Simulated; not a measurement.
# What went wrong? CsCl-type CsBr, size series (150 atoms)

Program: an electronic-structure code. The cell: 75 Cs and 75 Br.

Contents of input.yaml:

```yaml
crystal:
  lattice:
    - [21.45, 0.0, 0.0]
    - [0.0, 21.45, 0.0]
    - [0.0, 0.0, 12.87]
  atoms:
    - { symbol: Cs, position: [0.0, 0.0, 0.0] }
    - { symbol: Br, position: [0.1, 0.1, 0.16667] }
    - { symbol: Cs, position: [0.0, 0.0, 0.33333] }
    - { symbol: Br, position: [0.1, 0.1, 0.5] }
    - { symbol: Cs, position: [0.0, 0.0, 0.66667] }
    - { symbol: Br, position: [0.1, 0.1, 0.83333] }
    - { symbol: Cs, position: [0.0, 0.2, 0.0] }
    - { symbol: Br, position: [0.1, 0.3, 0.16667] }
    - { symbol: Cs, position: [0.0, 0.2, 0.33333] }
    - { symbol: Br, position: [0.1, 0.3, 0.5] }
    - { symbol: Cs, position: [0.0, 0.2, 0.66667] }
    - { symbol: Br, position: [0.1, 0.3, 0.83333] }
    - { symbol: Cs, position: [0.0, 0.4, 0.0] }
    - { symbol: Br, position: [0.1, 0.5, 0.16667] }
    - { symbol: Cs, position: [0.0, 0.4, 0.33333] }
    - { symbol: Br, position: [0.1, 0.5, 0.5] }
    - { symbol: Cs, position: [0.0, 0.4, 0.66667] }
    - { symbol: Br, position: [0.1, 0.5, 0.83333] }
    [... 126 atom lines left out ...]
    - { symbol: Cs, position: [0.8, 0.8, 0.0] }
    - { symbol: Br, position: [0.9, 0.9, 0.16667] }
    - { symbol: Cs, position: [0.8, 0.8, 0.33333] }
    - { symbol: Br, position: [0.9, 0.9, 0.5] }
    - { symbol: Cs, position: [0.8, 0.8, 0.66667] }
    - { symbol: Br, position: [0.9, 0.9, 0.83333] }
kpoints:
  mp_grid: { grid: [1, 1, 1] }
hamiltonian:
  xc: pbe
scf:
  occupations: { method: fixed }
  max_iter: 75
output:
  forces: true
ecutwfc: 400
```

Run with:

```console
$ dft run input.yaml --threads 8 --pin off --max-ram 15872MiB --backend cpu --events-out ev --progress --plain --runs-dir out
```

Output:

```text
Error: YAML parse error: error: line 166 column 1: unknown field `ecutwfc`, expected one of crystal, accuracy, basis, kpoints, hamiltonian, magnetization, projection, total_charge, correlation, batch, efield, external_charges, scf, relax, neb, [...]
   --> <input>:166:1
    |
164 | output:
165 |   forces: true
166 | ecutwfc: 400
    | ^ unknown field `ecutwfc`, expected one of crystal, accuracy, basis, kpoints, hamiltonian, magnetization, projection, total_charge, correlation, batch, efield, external_charges, scf, relax, neb, saddle, md, ramp, phonons, dielectric, real_time, elastic, magnetic_configurations, gw, evaluate, workflow, output, checkpoint, execution
```

Wall time 0.01 s (8 threads of Arm Neoverse V1, shared host); peak memory 0.25 GiB.

What is at fault here, and what would mend it?

A keyword that the input doesn't take in that place: ecutwfc = 400.

The fix is to take out ecutwfc.

The program refused it before any cycle.

[Logs are printed without paths, hosts, clocks, repeated set-up lines and the standing remarks that a program may print on its own settings, such as how far it seeks lower states.]

[Hosts, paths, dates, database ids (printed as entryN), source tags and the programs' standing remarks are cut or masked in the printed files.]
